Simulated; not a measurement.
# What other settings do to the phonons of AgBr (model cell, started as layered BN type), part 2 of 3

Aim: a phonon run on AgBr (model cell, started as layered BN type) at the usual settings, then tests of other inputs against it.

DFT PBE, scalar-relativistic, plane waves, PAW; PAW set soft_1.

So far, highest frequency on the path or at a solved wavevector (cm⁻¹): step 3 (phonons on a q mesh) 142.

The structure was built from a prototype and need not be the compound's stable phase.

### Step 4. Test: looser force threshold

The change under test: looser force threshold. Small displacements give small forces, which a loose threshold can swamp. Against the base run the input also has finite displacements, to which this key belongs, in place of linear response, in the unit cell, no typed dielectric and Born tensors and a cap on SCF iterations.

File input.yaml:

```yaml
crystal:
  lattice:
    - [4.7134688954, 0.0, 0.0]
    - [-2.3567344477, 4.0819838033, 0.0]
    - [0.0, 0.0, 6.2006314807]
  atoms:
    - { symbol: Ag, position: [0.3333333333, 0.6666666667, 0.25] }
    - { symbol: Ag, position: [0.6666666667, 0.3333333333, 0.75] }
    - { symbol: Br, position: [0.6666666667, 0.3333333333, 0.25] }
    - { symbol: Br, position: [0.3333333333, 0.6666666667, 0.75] }
kpoints:
  mp_grid: { grid: [9, 9, 6] }
hamiltonian:
  xc: pbe
  pseudopotentials: { kind: paw, paw: { folder: soft_1 } }
scf:
  occupations: { method: fixed }
  max_iter: 50
output:
  eigenvalues: true
phonons:
  method: fd
  supercell: [1, 1, 1]
  dr2_threshold: 0.0001
  amplitude: 0.002
```

Started as:

```bash
$ dft run input.yaml --threads 4 --pin off --max-ram 10240MiB --backend cpu --events-out ev --progress --plain --runs-dir out
```

Numbers of over 12 decimals in the logs are rounded to 6 here.

Output:

```text
Warning: phonons.dr2_threshold = 1e-4 eV is looser than this run's default, which is 1e-7 eV or tighter. The error in the forces grows as the threshold's square root, so leave the key out unless less accurate forces are enough
[...]
Crystal: 4 atoms, lattice volume = 119.302 Å³
Basis set: ecut = 420 eV, 2283 PW (Γ), exchange–correlation on 64×64×90 points (8 copies of the dense FFT grid, shifted against one another)
Bands: 32, of which v1, the nominal top of the filled ones, is band 26 counted from 1 (25 counted from 0)
Symmetry: 24 space group operations
k-points: 48 of 486
[...]
SCF iter   1: F=—  HF=-20749.729606 eV  |F-HF|=—  |Δ(HF+E_count)|=         —  Δρ=3.95e-2  dr2=2.45e0  ethr=3.10e-3  ⟨swp⟩=4.2  Hψ=4877  notcnv=0  defer=185
[...]
SCF iter   7: F=-20748.951228 eV  HF=-20748.951224 eV  |F-HF|=4.00e-6  |Δ(HF+E_count)|=   4.32e-5  Δρ=2.88e-5  dr2=1.25e-6  ethr=1.72e-8  ⟨swp⟩=13.0  Hψ=10715  notcnv=0
SCF 1 converged in 7 iterations: F = -20748.951228 eV  dr2 = 1.25e-6
[...]
Symmetry: 2 space group operations
k-points: 140 of 486 (time reversal used)
[...]
iter 1 solved again at ethr=1.21e-7 eV; its pass at ethr=3.10e-3 eV (dr2=6.31e-5 eV) is discarded
[...]
SCF iter   2: F=-20748.951225 eV  HF=-20748.951223 eV  |F-HF|=1.56e-6  |Δ(HF+E_count)|=   1.44e-6  Δρ=3.55e-5  dr2=1.40e-6  ethr=1.60e-8  ⟨swp⟩=5.0  Hψ=17914  notcnv=0
SCF 2 converged in 2 iterations: F = -20748.951225 eV  dr2 = 1.40e-6
[...]
SCF iter   2: F=-20748.951225 eV  HF=-20748.951222 eV  |F-HF|=3.60e-6  |Δ(HF+E_count)|=   2.55e-6  Δρ=2.67e-5  dr2=8.84e-7  ethr=7.58e-9  ⟨swp⟩=5.0  Hψ=17463  notcnv=0
SCF 3 converged in 2 iterations: F = -20748.951225 eV  dr2 = 8.84e-7
[...]
SCF iter   2: F=-20748.951224 eV  HF=-20748.951222 eV  |F-HF|=2.16e-6  |Δ(HF+E_count)|=   7.81e-7  Δρ=2.57e-5  dr2=7.43e-7  ethr=5.03e-9  ⟨swp⟩=5.0  Hψ=17065  notcnv=0
SCF 4 converged in 2 iterations: F = -20748.951224 eV  dr2 = 7.43e-7
[...]
SCF iter   2: F=-20748.951224 eV  HF=-20748.951220 eV  |F-HF|=3.72e-6  |Δ(HF+E_count)|=   2.43e-6  Δρ=2.40e-5  dr2=7.65e-7  ethr=6.38e-9  ⟨swp⟩=5.0  Hψ=17037  notcnv=0
SCF 5 converged in 2 iterations: F = -20748.951224 eV  dr2 = 7.65e-7
SCF converged after 7 iterations
Free energy (F): -20748.951228 eV
[...]
Internal energy: -20748.951228 eV  (E = F + TS)
E sigma→0 (E₀):  -20748.951228 eV
Fermi energy:    4.988307 eV
[...]
--- Band table (eV; the first three rows and the last of 48) ---
  k-point 0: bands = [... 22 lower, 4.6313, 4.6313, 4.9883, 4.9883, 6.1593, 7.3688, 11.7404, 11.7404, ... 2 higher]
  k-point 1: bands = [... 22 lower, 4.6624, 4.6624, 4.9732, 4.9732, 6.5382, 7.5276, 11.6880, 11.6880, ... 2 higher]
  k-point 2: bands = [... 22 lower, 4.7435, 4.7435, 4.9248, 4.9248, 7.3777, 7.9126, 11.6401, 11.6401, ... 2 higher]
  k-point 47: bands = [... 22 lower, 3.1785, 3.1785, 4.8856, 4.8856, 10.3498, 10.3498, 10.5021, 10.5021, ... 2 higher]
--- Phonons: 4 displaced members + reference (amplitude 0.002 Å, Σ member SCF iterations 8) ---
  symmetry images taken by strict's conditions (phonons.symmetry_images: auto; settled by no image being taken that strict refuses)
  ASR residual: 3.632e-1 → 0.000e0 eV/Å²; symmetrization residual: 2.724e-2 eV/Å²
  largest component of a force at the reference: 7.4e-17 eV/Å
  ASR residual per site (eV/Å²): 3.63e-1 3.63e-1 8.75e-2 8.75e-2
[...]
```

It took 19 s on 4 threads of Arm Neoverse V2, shared host; peak memory 0.72 GiB.

The run finished. A setting was moved off its sound value on purpose, so it serves as a test and not as the result.

The fault put into the input: a force threshold too loose for the displacement.

### Step 5. Test: SCF threshold 1e-07 eV

The change under test: SCF threshold 1e-07 eV. Left out, the threshold of a response run is 1e-10 eV or tighter, since second derivatives need a tighter ground state than energies do; the typed value is looser. Against the base run the input also has a 2×2×2 q mesh, its own field response in place of the typed tensors and a 10×10×6 k mesh.

input.yaml, the sections that differ from step 4:

```yaml
kpoints:
  mp_grid: { grid: [10, 10, 6] }
scf:
  occupations: { method: fixed }
  convergence: { dr2_threshold: 1.0e-07 }
phonons:
  method: dfpt
  dielectric: true
  rigid_motions: translations
  qmesh: [2, 2, 2]
  temperatures: { t_max: 1000, t_step: 50 }
  qpath:
    path:
      - [[0.0, 0.0, 0.0], [0.5, 0.0, 0.0], [0.33333333, 0.33333333, 0.0], [0.0, 0.0, 0.0], [0.0, 0.0, 0.5], [0.5, 0.0, 0.5], [0.33333333, 0.33333333, 0.5], [0.0, 0.0, 0.5]]
      - [[0.5, 0.0, 0.5], [0.5, 0.0, 0.0]]
      - [[0.33333333, 0.33333333, 0.5], [0.33333333, 0.33333333, 0.0]]
    npoints: 10
# crystal, hamiltonian, output: as in step 4
```

Output:

```text
[...]
Crystal: 4 atoms, lattice volume = 119.302 Å³
Basis set: ecut = 420 eV, 2283 PW (Γ), exchange–correlation on 64×64×96 points (8 copies of the dense FFT grid, shifted against one another)
Bands: 32, of which v1, the nominal top of the filled ones, is band 26 counted from 1 (25 counted from 0)
Symmetry: 24 space group operations
k-points: 172 of 600 (irreducible under 2 space group operations, time reversal used)
[...]
SCF iter   1: F=—  HF=-20749.734458 eV  |F-HF|=—  |Δ(HF+E_count)|=         —  Δρ=3.96e-2  dr2=2.46e0  ethr=3.10e-3  ⟨swp⟩=4.2  Hψ=17430  notcnv=0  defer=668
[...]
SCF iter   8: F=-20748.951240 eV  HF=-20748.951240 eV  |F-HF|=3.54e-8  |Δ(HF+E_count)|=   4.85e-6  Δρ=5.05e-6  dr2=2.93e-8  ethr=1.92e-10  ⟨swp⟩=13.4  Hψ=49204  notcnv=0
SCF 1 converged in 8 iterations: F = -20748.951240 eV  dr2 = 2.93e-8
[...]
Bands: 27, of which v1, the nominal top of the filled ones, is band 26 counted from 1 (25 counted from 0)
k-points: 90 of 600 (irreducible under 8 space group operations)
[...]
Eigensolver: Dense (90 Hₖ)
SCF iter   1: F=—  HF=-20748.925105 eV  |F-HF|=—  |Δ(HF+E_count)|=         —  Δρ=2.57e-4  dr2=1.01e-5  ethr=1.00e-1
[...]
SCF iter   4: F=-20748.925131 eV  HF=-20748.925131 eV  |F-HF|=2.60e-8  |Δ(HF+E_count)|=   1.06e-7  Δρ=4.14e-6  dr2=1.81e-8  ethr=6.57e-10
SCF 1 converged in 4 iterations: F = -20748.925131 eV  dr2 = 1.81e-8
[...]
SCF converged after 8 iterations
Free energy (F): -20748.951240 eV
[...]
Internal energy: -20748.951240 eV  (E = F + TS)
E sigma→0 (E₀):  -20748.951240 eV
Fermi energy:    4.987842 eV
[...]
--- Band table (eV; the first three rows and the last of 172) ---
  k-point 0: bands = [... 22 lower, 4.6307, 4.6307, 4.9878, 4.9878, 6.1595, 7.3687, 11.7400, 11.7400, ... 2 higher]
  k-point 1: bands = [... 22 lower, 4.6619, 4.6619, 4.9728, 4.9728, 6.5385, 7.5276, 11.6877, 11.6877, ... 2 higher]
  k-point 2: bands = [... 22 lower, 4.7430, 4.7430, 4.9243, 4.9243, 7.3780, 7.9126, 11.6398, 11.6398, ... 2 higher]
  k-point 171: bands = [... 22 lower, 3.2988, 3.6714, 3.8976, 4.1753, 9.0499, 9.4071, 11.1322, 11.5987, ... 2 higher]
[...]
ASR residual: 1.979e-3 → 0.000e0 eV/Å²; symmetrization residual: 1.413e-7 eV/Å²
  ASR residual per site (eV/Å²): 1.98e-3 1.98e-3 1.54e-3 1.54e-3
[...]
ε∞ (high-frequency dielectric tensor):
        4.770226     0.000000     0.000000
       -0.000000     4.770226     0.000000
        0.000000     0.000000     4.599900
[...]
Born effective charges Z* (e; rows j = field, columns β = displacement):
    site 0:
         1.38465   -0.00000    0.00000
         0.00000    1.38465    0.00000
         0.00000    0.00000    1.36384
    site 1:
         1.38465   -0.00000    0.00000
         0.00000    1.38465    0.00000
         0.00000    0.00000    1.36384
    site 2:
        -1.38465   -0.00000    0.00000
         0.00000   -1.38465    0.00000
         0.00000    0.00000   -1.36384
    site 3:
        -1.38465    0.00000    0.00000
        -0.00000   -1.38465    0.00000
         0.00000    0.00000   -1.36384
  Z* charge neutrality: 4.943e-3 e pre-enforcement
  solved inside a basis spanned on kpoints, on 10×10×6 k-points, its susceptibility summed on 14×14×10: ε∞ is read to err by 1.5e-2, Z* by 3.3e-2 e (field_mesh: kpoints solves on kpoints); Z* is corrected for what the basis lacks
  optical modes at Γ without the LO–TO term, one row a degenerate level:
      ω (cm⁻¹)  modes    IR ((D/Å)²/amu)
        -26.84      1             1.8698
         28.20      1             0.0000
         29.86      2             0.0000
         91.87      1             0.0000
        112.63      2             3.8545
        121.94      2             0.0000
  optical modes at Γ + LO–TO along q̂ = [1.0000, 0.0000, 0.0000]:
      ω (cm⁻¹)  modes    IR ((D/Å)²/amu)
        -26.84      1             1.8698
         28.20      1             0.0000
         29.86      2             0.0000
         91.87      1             0.0000
        112.63      1             1.9273
        121.94      2             0.0000
        141.10      1             1.9273
  optical modes at Γ + LO–TO along q̂ = [0.0000, 1.0000, 0.0000]:
      ω (cm⁻¹)  modes    IR ((D/Å)²/amu)
        -26.84      1             1.8698
         28.20      1             0.0000
         29.86      2             0.0000
         91.87      1             0.0000
        112.63      1             1.9273
        121.94      2             0.0000
        141.10      1             1.9273
  optical modes at Γ + LO–TO along q̂ = [0.0000, 0.0000, 1.0000]:
      ω (cm⁻¹)  modes    IR ((D/Å)²/amu)
         28.20      1             0.0000
         29.86      2             0.0000
         80.91      1             1.8698
         91.87      1             0.0000
        112.63      2             3.8545
        121.94      2             0.0000
--- Phonons (arbitrary-q DFPT): 4 irreducible q on the 2×2×2 mesh ---
[...]
interpolated dispersion: 94 rows × 12 modes
[...]
```

The job ended after 5.1 min (4 threads; peak memory 2.5 GiB; 20 min of CPU time).

Numbers from this step:

* sum-rule residual before enforcement: 0.001979 eV/Å²
* miss of the charge sum rule: 0.004943 e
* estimated error of the dielectric tensor: 0.01451
* estimated error of the Born charges: 0.03320 e
* lowest frequency on the path: -26.84 cm⁻¹
* highest frequency on the path or at a solved wavevector: 141.2 cm⁻¹
* lowest optical zone-centre mode: -26.84 cm⁻¹
* mean high-frequency dielectric constant: 4.713
* lowest mode on the q mesh (acoustic modes at Γ apart): -26.84 cm⁻¹

Frequencies (cm⁻¹) solved at each irreducible wavevector; negative means imaginary. Frequencies by wavevector, by row:

```
q in reciprocal lattice units  star  mode 1  mode 2  mode 3  mode 4  mode 10  mode 11  mode 12
                        0 0 0     1   -26.8       0       0       0    112.6    121.9    121.9
                     0 0 -0.5     1    21.8    21.8    21.8    21.8    117.2    117.2    117.2
                     0 -0.5 0     3    15.7      16    23.9    34.3    127.6      129    134.1
                  0 -0.5 -0.5     3    27.5    27.5    35.2    35.2    128.3    129.5    129.5
```

Without the LO-TO term. Patterns of degenerate modes are one choice out of their space. Modes at Γ, with each element's share of the kinetic energy (negative means imaginary):

```
mode  frequency (cm⁻¹)  symmetry  Ag %  Br %
   1             -26.8       A2u    43    57
   2               0.0  acoustic    57    43
   3               0.0  acoustic    57    43
   4               0.0  acoustic    57    43
   5              28.2       B1g    96     4
   6              29.9       E2g    65    35
   7              29.9       E2g    65    35
   8              91.9       B1g     4    96
   9             112.6       E1u    43    57
  10             112.6       E1u    43    57
  11             121.9       E2g    35    65
  12             121.9       E2g    35    65
```

With SCF threshold 1e-07 eV the modes at Γ move by less than 0.1 cm⁻¹.

(Part 2 of 3 ends here.)

[Logs are printed without paths, hosts, clocks, repeated set-up lines and the standing remarks that a program may print on its own settings, such as how far it seeks lower states.]

[Hosts, paths, dates, database ids (printed as entryN), source tags and the programs' standing remarks are cut or masked in the printed files.]
